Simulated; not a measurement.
Entries from a set of simulations; values are calculated unless marked as measured.

## Mg4Mn2SiHg, from a guessed structure to a relaxed one

Symmetry: Amm2, No. 38, orthorhombic system. The conventional cell has a = 4.785 Å, b = 5.844 Å, c = 10.103 Å, α = 90.00°, β = 90.00°, γ = 90.00°. Nearest to Hg lie 8 Mg at 2.85 to 2.95 Å and 2 Mn at 2.93 Å. Nearest to Mn lie 8 Mg at 2.78 to 3.05 Å and 2 Hg at 2.93 Å and 2 Mn at 2.98 Å. Nearest to Mn lie 8 Mg at 2.79 to 3.04 Å and 2 Si at 2.93 Å and 2 Mn at 2.98 Å. Si has 8 Mg at 2.84 to 2.98 Å and 2 Mn at 2.93 Å nearest. Nearest to Mg lie 4 Mn at 2.78 to 3.05 Å and 2 Si at 2.84 Å and 2 Hg at 2.89 to 2.95 Å and 2 Mg at 2.91 to 2.93 Å. Mg has 4 Mn at 2.79 to 3.04 Å and 2 Hg at 2.85 Å and 2 Si at 2.85 to 2.98 Å and 2 Mg at 2.86 to 2.98 Å nearest. Farther neighbours are not listed.

```xyz
8
Lattice="4.7849 0.0000 0.0000 0.0000 2.9220 5.0513 0.0000 -2.9220 5.0513" Properties=species:S:1:pos:R:3 pbc="T T T"
Hg    2.3924    0.0000    6.5159
Mn    2.3924    0.0000    1.6497
Mn    0.0000    0.0000    3.4200
Si    0.0000    0.0000    8.6552
Mg    2.3924   -1.4545    4.0243
Mg    2.3924    1.4545    4.0243
Mg    0.0000   -1.4907    6.0738
Mg    0.0000    1.4907    6.0738
```

```
method               : DFT, PBEsol, plane-wave PAW, files of the set soft_1, scalar-relativistic, ferromagnetic start, cell and ions relaxed at zero pressure; PAW set soft_1 (and 1 further level or step)
program              : unnamed code
settings of one run  : cutoff 420 eV, 6×5×5 k-mesh, Fermi-Dirac occupations, smearing width 0.05 eV, collinear spin, PAW set soft 1, starting moments 0 4 4 0 0 0 0 0 μB
cost                 : 2 runs, 4.5 min in all on 4 threads of Arm Neoverse V2, shared host (the runs of this entry)
notes                : The run is spin-polarised, with a total moment of 6.91 μB a cell (absolute 7.79). Bands cross the Fermi level, so it is a metal or semimetal at this level. Spin-orbit coupling is left out, which can matter for elements this heavy.
space group, relaxed : Amm2
conventional cell    : a = 4.785, b = 5.844, c = 10.103 Å; α = 90.0°, β = 90.0°, γ = 90.0°
volume per atom      : 17.66 Å³ (guess 19.40)
total moment         : 6.91 μB in the cell of 8 atoms
```

Mg4Mn2SiHg relaxes to Amm2 with a = 4.785, b = 5.844 and c = 10.103 Å. The guessed volume was 10 % too large.

[Logs are printed without paths, hosts, clocks, repeated set-up lines and the standing remarks that a program may print on its own settings, such as how far it seeks lower states.]

[Hosts, paths, dates, database ids (printed as entryN), source tags and the programs' standing remarks are cut or masked in the printed files.]
